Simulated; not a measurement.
**The perfect Mo wire of staggered 7-rings about a central row**

Wanted: the relaxed geometry and the bands of the Mo wire of staggered 7-rings about a central row.

Method: DFT PBE, plane waves, PAW; relaxation of a wire's period, in the first sound run; inputs show where later runs differ.

Most raw output is cut from this account.

### Step 1. Set-up

The cell holds 16 atoms: 16 Mo. Cell: a = 13.107 Å, b = 12.949 Å, c = 4.707 Å, α = 90.0°, β = 90.0°, γ = 90.0°. Vacuum lies along a and b. The structure's axis is c.

### Step 2. Relaxing the period

Band widths follow the bond lengths, so the wire is relaxed first. The atoms and the third cell vector are free; the box across stays fixed as vacuum. Moments are seeded so that a magnetic state can form if it lies lower. A Fermi-Dirac smearing is set since the result may be a metal. The pressure printed is a third of the stress's trace over the whole box, vacuum included; only the stress along the axis is relaxed.

input.yaml reads:

```yaml
crystal:
  lattice:
    - [13.107, 0.0, 0.0]
    - [0.0, 12.949, 0.0]
    - [0.0, 0.0, 4.7070212746]
  atoms:
    - { symbol: Mo, position: [0.283231109, 0.605676699, 0.0], spin: 2.4 }
    - { symbol: Mo, position: [0.283231109, 0.394336806, 0.0], spin: 2.4 }
    - { symbol: Mo, position: [0.446471478, 0.737444967, 0.0], spin: 2.4 }
    - { symbol: Mo, position: [0.446471478, 0.262568538, 0.0], spin: 2.4 }
    - { symbol: Mo, position: [0.65002889, 0.690417417, 0.0], spin: 2.4 }
    - { symbol: Mo, position: [0.65002889, 0.309596089, 0.0], spin: 2.4 }
    - { symbol: Mo, position: [0.74062046, 0.500006753, 0.0], spin: 2.4 }
    - { symbol: Mo, position: [0.500011916, 0.500006753, 0.25], spin: 2.4 }
    - { symbol: Mo, position: [0.259403372, 0.500006753, 0.5], spin: 2.4 }
    - { symbol: Mo, position: [0.349994943, 0.690417417, 0.5], spin: 2.4 }
    - { symbol: Mo, position: [0.349994943, 0.309596089, 0.5], spin: 2.4 }
    - { symbol: Mo, position: [0.553552354, 0.737444967, 0.5], spin: 2.4 }
    - { symbol: Mo, position: [0.553552354, 0.262568538, 0.5], spin: 2.4 }
    - { symbol: Mo, position: [0.716792724, 0.605676699, 0.5], spin: 2.4 }
    - { symbol: Mo, position: [0.716792724, 0.394336806, 0.5], spin: 2.4 }
    - { symbol: Mo, position: [0.500011916, 0.500006753, 0.75], spin: 2.4 }
magnetization:
  spin_polarized: true
kpoints:
  mp_grid: { grid: [1, 1, 17] }
scf:
  occupations: { method: fermi_dirac, width: 0.05 }
hamiltonian:
  xc: pbe
relax:
  cell: { fix: [a, b, alpha, beta, gamma] }
  max_steps: 60
```

Started as:

```
> dft run input.yaml --threads 4 --pin off --max-ram 16384MiB --backend cpu --events-out ev --progress --plain --runs-dir out
```

It took 12 min on 4 threads of Arm Neoverse V1, shared host; peak memory 3.7 GiB; 47 min of CPU time.

Relaxation path:

```csv
step,energy less that of the first step (eV),largest force component (eV/Å),pressure (GPa),volume (Å³)
1,0.0000,1.7261,-7.25,798.89
2,-3.2628,0.3722,0.34,777.81
3,-4.1534,0.1146,1.67,796.77
4,-5.4241,0.0560,1.18,835.63
5,-5.7321,0.2037,-0.77,874.79
6,-5.7332,0.2083,-0.75,874.47
7,-5.7569,0.0340,-0.13,870.11
8,-5.7575,0.0038,-0.05,870.48
9*,-5.7655,0.0040,-0.04,870.48
```

Relaxation steps marked * repeat the geometry before them on a plane-wave basis chosen anew for their cell, so energy and pressure can jump there.

Forces are held to the 8 operations that the run works with; a distortion that breaks them can't arise in this run.

```csv
cell as run,before,after,change
c (Å),4.707,5.129,+9.0 %
```

The atoms that moved most (Å, along periodic axes as changes of fractional coordinates times the final cell, across vacuum about the mean position):

```csv
atom,dx,dy,dz,length
Mo5,-0.256,-0.322,0.000,0.412
Mo10,0.256,-0.322,0.000,0.412
Mo6,-0.256,0.322,0.000,0.412
Mo11,0.256,0.322,0.000,0.412
Mo15,-0.369,0.176,0.000,0.409
Mo14,-0.369,-0.176,0.000,0.409
Mo2,0.369,0.176,0.000,0.409
Mo1,0.369,-0.176,0.000,0.409
```

This step gave:

| Quantity | Value |
| --- | --- |
| energy at zero smearing | -79270.3859 eV |
| cell length along the wire | 5.129 Å |

The cell's length comes to 5.129 Å with no moment.

### Step 3. The perfect wire

This step: DFT PBE, plane waves, PAW; bands of a perfect wire.

At the relaxed period the bands are computed along the axis; those that cross an energy going forward count the channels that a perfect wire would open there.

input.yaml reads:

```yaml
crystal:
  lattice:
    - [13.107, 0.0, 0.0]
    - [0.0, 12.949, 0.0]
    - [0.0, 0.0, 5.1288536794]
  atoms:
    - { symbol: Mo, position: [0.311354314, 0.592059169, 0.0] }
    - { symbol: Mo, position: [0.311354314, 0.407940831, 0.0] }
    - { symbol: Mo, position: [0.453312125, 0.707076921, 0.0] }
    - { symbol: Mo, position: [0.453312125, 0.292923079, 0.0] }
    - { symbol: Mo, position: [0.630494062, 0.665514568, 0.0] }
    - { symbol: Mo, position: [0.630494062, 0.334485432, 0.0] }
    - { symbol: Mo, position: [0.710066453, 0.5, 0.0] }
    - { symbol: Mo, position: [0.500011916, 0.5, 0.25] }
    - { symbol: Mo, position: [0.289957379, 0.5, 0.5] }
    - { symbol: Mo, position: [0.369529771, 0.665514568, 0.5] }
    - { symbol: Mo, position: [0.369529771, 0.334485432, 0.5] }
    - { symbol: Mo, position: [0.546711707, 0.707076921, 0.5] }
    - { symbol: Mo, position: [0.546711707, 0.292923079, 0.5] }
    - { symbol: Mo, position: [0.688669519, 0.592059169, 0.5] }
    - { symbol: Mo, position: [0.688669519, 0.407940831, 0.5] }
    - { symbol: Mo, position: [0.500011916, 0.5, 0.75] }
kpoints:
  mp_grid: { grid: [1, 1, 16] }
  band_path: { path: ["Γ", Z], npoints: 50 }
scf:
  occupations: { method: fermi_dirac, width: 0.05 }
hamiltonian:
  xc: pbe
output:
  dos: { e_range: [-5, 4] }
  write_potential: true
  write_density: true
  volumetric_format: npy
  elf: true
```

It took 1.7 min on 4 threads; peak memory 4.3 GiB.

This step gave:

- energy at zero smearing: -79270.3865 eV
- band gap: 0 eV

The electronic bands at the labelled points (eV, zero at the Fermi level; # counts the bands kept):

```csv
point,#45,#46,#47,#48,#49,#50,#51,#52
Γ,-0.46,-0.43,-0.41,0.04,0.04,0.20,0.29,0.30
halfway,-0.29,-0.29,0.00,0.01,0.25,0.25,0.26,0.34
Z,-0.40,-0.40,-0.36,-0.36,-0.20,-0.20,0.63,0.63
```

Valence density in the ca plane at fractional y = 0.500, with atoms of Mo within 0.2 Å of it. It is the smooth field of the valence electrons, not physical close to the nuclei.

Ten even steps from '0' (0.0 e/Å³) to '9' (6.3 e/Å³), each cell a mean:
```
00000000000000
00000000000000
00000000000000
00000000000000
00000000000000
42000000000013
97200000000149
85100011000037
10000000000001
00000000000000
00233100023310
02799410279941
01587310158731
00111000011100
00000000000000
00000123200000
10001499720001
00000378510000
00000011100000
00000000000000
00000000000000
00000000000000
00000000000000
00000000000000
```
Columns run along c (5.1 Å), rows up along a (13.1 Å). Atoms in or near the plane, at fractional coordinates: Mo at (0.00, 0.71), Mo at (0.25, 0.50), Mo at (0.50, 0.29), Mo at (0.75, 0.50).

Electrostatic potential energy in the ca plane at fractional y = 0.500, with atoms of Mo within 0.2 Å of it. With pseudopotentials it is smooth inside the atoms' cores, unlike the true potential.

Values in eV, 24 rows by 14 columns, each cell a mean:
```
  7   7   7   7   7   7   7   7   7   7   7   7   7   7
  7   7   7   7   7   7   7   7   7   7   7   7   7   7
  7   7   7   7   7   7   7   7   7   7   7   7   7   7
  5   5   6   7   7   7   7   7   7   7   7   6   6   5
 -3   0   3   5   7   7   6   6   6   7   6   4   1  -2
-41 -27  -8   2   5   5   3   3   4   5   4  -1 -16 -36
-71 -60 -25  -2   3   1  -2  -3  -1   2   2  -9 -42 -69
-65 -50 -18  -1   2   0  -5  -6  -3   1   2  -6 -33 -60
-16  -9   0   3   4   3   1   0   1   3   4   2  -4 -13
  3   2   1  -1   0   2   4   4   3   1  -1   0   1   3
  1  -7 -25 -37 -33 -16  -1   1  -7 -25 -37 -33 -16  -1
 -4 -24 -59 -71 -69 -44 -11  -4 -24 -59 -71 -69 -44 -11
 -2 -19 -50 -65 -61 -36  -8  -2 -19 -50 -65 -61 -36  -8
  3  -1 -11 -19 -16  -6   1   3  -1 -11 -19 -16  -6   1
  3   3   3   3   2   2   1   0   1   2   3   3   3   3
 -3   0   3   4   0 -12 -30 -35 -22  -5   2   4   1  -2
 -6  -3   1   2  -9 -41 -69 -71 -59 -24  -2   2   0  -5
 -1   1   3   3  -7 -35 -62 -66 -52 -20  -1   3   2   0
  4   5   6   5   2  -7 -19 -23 -14  -2   4   6   6   5
  7   7   7   7   5   4   2   1   3   5   6   7   7   7
  7   7   7   7   7   6   6   6   6   7   7   7   7   7
  7   7   7   7   7   7   7   7   7   7   7   7   7   7
  7   7   7   7   7   7   7   7   7   7   7   7   7   7
  7   7   7   7   7   7   7   7   7   7   7   7   7   7
```
Columns run along c (5.1 Å; values clipped at the 3rd and 97th percentile), rows up along a (13.1 Å). Atoms in or near the plane, at fractional coordinates: Mo at (0.00, 0.71), Mo at (0.25, 0.50), Mo at (0.50, 0.29), Mo at (0.75, 0.50).

ELF in the ca plane at fractional y = 0.500, with atoms of Mo within 0.2 Å of it. It is the smooth field of the valence electrons, not physical close to the nuclei.

Ten even steps from '_' (0.00) to '@' (0.72), each cell a mean:
```
____________________________
____________________________
____..::::::....::::::..____
____::==++==------++++--..__
....::++**++====++****--....
%%**--==**++======****--==%%
##@@**==++++======++++==@@%%
@@@@++--++++==++==++==--##@@
==----==++++++++++++==----==
====------==++++++--------==
==--++%%##==--==--++%%##==--
==##@@##%%@@++==##@@##%%@@++
==++@@@@@@##====++@@@@@@##==
++----++==--====----++==--==
++++====------==------==++++
==++++==----**##++----++++==
====++====%%@@##@@**--++++==
====++++==%%@@%%@@**==**++==
====****----++++==::==**++==
--==****--..______::==**++==
::--====::..______..--==--::
..........__________........
____________________________
____________________________
```
Columns run along c (5.1 Å), rows up along a (13.1 Å). Atoms in or near the plane, at fractional coordinates: Mo at (0.00, 0.71), Mo at (0.25, 0.50), Mo at (0.50, 0.29), Mo at (0.75, 0.50).

Between Γ and Z the bands cross the Fermi level 9 times, so a perfect wire would conduct at least 9 G₀, with spin left out.

### Step 4. Levels at the same atoms, k-mesh 1×1×12

This step: DFT LDA, plane waves, PAW; bands of a perfect wire at the PBE geometry.

The atoms stay at the PBE geometry and the functional changes. At fixed atoms LDA and the gradient-corrected functionals usually give like bands; this run checks that. Against the first PBE run of this kind, the mesh along the wire has 12 points against 16.

input.yaml: that of step 3 with these lines changed.

```diff
@@ -23,3 +23,3 @@
 kpoints:
-  mp_grid: { grid: [1, 1, 16] }
+  mp_grid: { grid: [1, 1, 12] }
   band_path: { path: ["Γ", Z], npoints: 50 }
@@ -28,8 +28,2 @@
 hamiltonian:
-  xc: pbe
-output:
-  dos: { e_range: [-5, 4] }
-  write_potential: true
-  write_density: true
-  volumetric_format: npy
-  elf: true
+  xc: lda
```

Run time: 84 s. Hardware: 4 threads; peak memory 3.9 GiB.

Numbers from this step:

- energy at zero smearing: -77456.3996 eV

Electronic bands along the path, in eV, zero at the Fermi level; # counts the bands kept:

```csv
point,#45,#46,#47,#48,#49,#50,#51,#52
Γ,-0.46,-0.42,-0.40,0.04,0.04,0.19,0.30,0.30
halfway,-0.27,-0.27,0.01,0.02,0.26,0.26,0.28,0.33
Z,-0.40,-0.40,-0.36,-0.36,-0.18,-0.18,0.63,0.63
```

Bands cross the Fermi level, as under PBE at the relaxed period.

### Step 5. Another level of theory, k-mesh 1×1×12

This step: DFT PBEsol, plane waves, PAW; bands of a perfect wire at the PBE geometry.

input.yaml: that of step 4 with these lines changed.

```diff
@@ -28,2 +28,2 @@
 hamiltonian:
-  xc: lda
+  xc: pbesol
```

Wall time 84 s (4 threads); peak memory 4 GiB.

Bands cross the Fermi level, as under PBE at the relaxed period.

### Step 6. Levels at the same atoms, cutoff 500 eV, k-mesh 1×1×12

This step: DFT r2SCAN, plane waves, PAW; bands of a perfect wire at the PBE geometry.

The atoms stay at the PBE geometry and the functional changes. r2SCAN also reads the kinetic-energy density; it often gives larger moments and wider gaps than PBE, at a higher cost. Against the first PBE run of this kind, the cutoff is 500 eV against 420 and the mesh along the wire has 12 points against 16.

input.yaml: that of step 5 with these lines changed.

```diff
@@ -28,2 +28,2 @@
 hamiltonian:
-  xc: pbesol
+  xc: r2scan
```

Run time: 1.9 min. Hardware: 4 threads; peak memory 6.1 GiB.

Bands cross the Fermi level, as under PBE at the relaxed period.

### Step 7. With spin-orbit coupling, k-mesh 1×1×10

This step: DFT PBE, plane waves, fully relativistic PAW; bands of a perfect wire with spin-orbit coupling.

Spin-orbit coupling mixes the spins and splits bands that cross or touch without it, so it can open or close channels. Fully relativistic datasets take the place of the scalar ones. Against the first PBE run of this kind, the mesh along the wire has 10 points against 16.

input.yaml: that of step 6 with these lines changed.

```diff
@@ -23,3 +23,3 @@
 kpoints:
-  mp_grid: { grid: [1, 1, 12] }
+  mp_grid: { grid: [1, 1, 10] }
   band_path: { path: ["Γ", Z], npoints: 50 }
@@ -28,2 +28,6 @@
 hamiltonian:
-  xc: r2scan
+  xc: pbe
+  pseudopotentials: { kind: paw_fr }
+magnetization:
+  noncollinear: true
+  spin_orbit: true
```

Run time: 34 min. Hardware: 4 threads; peak memory 12 GiB.

Numbers from this step:

* energy at zero smearing: -79289.0320 eV

The electronic bands at the labelled points (eV, zero at the Fermi level; # counts the bands kept):

```csv
point,#31,#32,#33,#34,#35,#36,#37,#38
Γ,-0.41,-0.41,0.03,0.03,0.04,0.04,0.20,0.20
halfway,-0.02,-0.02,0.03,0.03,0.24,0.24,0.24,0.24
Z,-0.29,-0.29,-0.29,-0.29,-0.17,-0.17,-0.17,-0.17
```

Bands cross the Fermi level, as under PBE at the relaxed period, with no moment.

### Step 8. At a strained period, period over the relaxed period 1.1, k-mesh 1×1×11

This step: DFT PBE, plane waves, PAW; relaxation at a fixed period.

The period is set to 1.1 times the relaxed one and the atoms relax within it: strain changes bond lengths and angles, which shifts the bands against each other. Against the first PBE run of this kind, the mesh along the wire has 11 points against 16.

The cell differs from the one that the last finished run ended in (c 5.129 → 5.642 Å).

input.yaml reads:

```yaml
crystal:
  lattice:
    - [13.107, 0.0, 0.0]
    - [0.0, 12.949, 0.0]
    - [0.0, 0.0, 5.6417390473]
  atoms:
    - { symbol: Mo, position: [0.311354314, 0.592059169, 0.0], spin: 2.4 }
    - { symbol: Mo, position: [0.311354314, 0.407940831, 0.0], spin: 2.4 }
    - { symbol: Mo, position: [0.453312125, 0.707076921, 0.0], spin: 2.4 }
    - { symbol: Mo, position: [0.453312125, 0.292923079, 0.0], spin: 2.4 }
    - { symbol: Mo, position: [0.630494062, 0.665514568, 0.0], spin: 2.4 }
    - { symbol: Mo, position: [0.630494062, 0.334485432, 0.0], spin: 2.4 }
    - { symbol: Mo, position: [0.710066453, 0.5, 0.0], spin: 2.4 }
    - { symbol: Mo, position: [0.500011916, 0.5, 0.25], spin: 2.4 }
    - { symbol: Mo, position: [0.289957379, 0.5, 0.5], spin: 2.4 }
    - { symbol: Mo, position: [0.369529771, 0.665514568, 0.5], spin: 2.4 }
    - { symbol: Mo, position: [0.369529771, 0.334485432, 0.5], spin: 2.4 }
    - { symbol: Mo, position: [0.546711707, 0.707076921, 0.5], spin: 2.4 }
    - { symbol: Mo, position: [0.546711707, 0.292923079, 0.5], spin: 2.4 }
    - { symbol: Mo, position: [0.688669519, 0.592059169, 0.5], spin: 2.4 }
    - { symbol: Mo, position: [0.688669519, 0.407940831, 0.5], spin: 2.4 }
    - { symbol: Mo, position: [0.500011916, 0.5, 0.75], spin: 2.4 }
magnetization:
  spin_polarized: true
kpoints:
  mp_grid: { grid: [1, 1, 11] }
  band_path: { path: ["Γ", Z], npoints: 50 }
scf:
  occupations: { method: fermi_dirac, width: 0.05 }
hamiltonian:
  xc: pbe
relax:
  max_steps: 40
  f_tol: 0.02
output:
  stress: true
```

Elapsed: 5.8 min, on 4 threads; peak memory 7.5 GiB; 23 min of CPU time.

Relaxation path:

```csv
step,energy less that of the first step (eV),largest force component (eV/Å)
1,0.0000,0.9750
2,-0.3647,0.6537
3,-0.5506,0.0415
4,-0.5513,0.0070
```

Forces are held to the 8 operations that the run works with; a distortion that breaks them can't arise in this run.

The atoms that moved most (Å):

```csv
atom,dx,dy,dz,length
Mo6,-0.053,0.065,0.000,0.083
Mo5,-0.053,-0.065,0.000,0.083
Mo11,0.053,0.065,0.000,0.083
Mo10,0.053,-0.065,0.000,0.083
Mo15,-0.071,0.034,0.000,0.079
Mo14,-0.071,-0.034,0.000,0.079
Mo2,0.071,0.034,0.000,0.079
Mo1,0.071,-0.034,0.000,0.079
```

Final coordinates:

```
Mo
1.0
    13.10700    0.00000    0.00000
     0.00000   12.94900    0.00000
     0.00000    0.00000    5.64174
Mo
16
Direct
  0.31678 0.58941 0.00000
  0.31678 0.41059 0.00000
  0.45448 0.70137 0.00000
  0.45448 0.29863 0.00000
  0.62648 0.66053 0.00000
  0.62648 0.33947 0.00000
  0.70432 0.50000 0.00000
  0.50001 0.50000 0.25000
  0.29570 0.50000 0.50000
  0.37355 0.66053 0.50000
  0.37355 0.33947 0.50000
  0.54554 0.70137 0.50000
  0.54554 0.29863 0.50000
  0.68324 0.58941 0.50000
  0.68324 0.41059 0.50000
  0.50001 0.50000 0.75000
```

Numbers from this step:

| Property | Result |
| --- | --- |
| energy at zero smearing | -79268.7252 eV |

Bands cross the Fermi level, as under PBE at the relaxed period, with no moment.

(Continued in part 2 of 2.)

[Logs are printed without paths, hosts, clocks, repeated set-up lines and the standing remarks that a program may print on its own settings, such as how far it seeks lower states.]

[Hosts, paths, dates, database ids (printed as entryN), source tags and the programs' standing remarks are cut or masked in the printed files.]
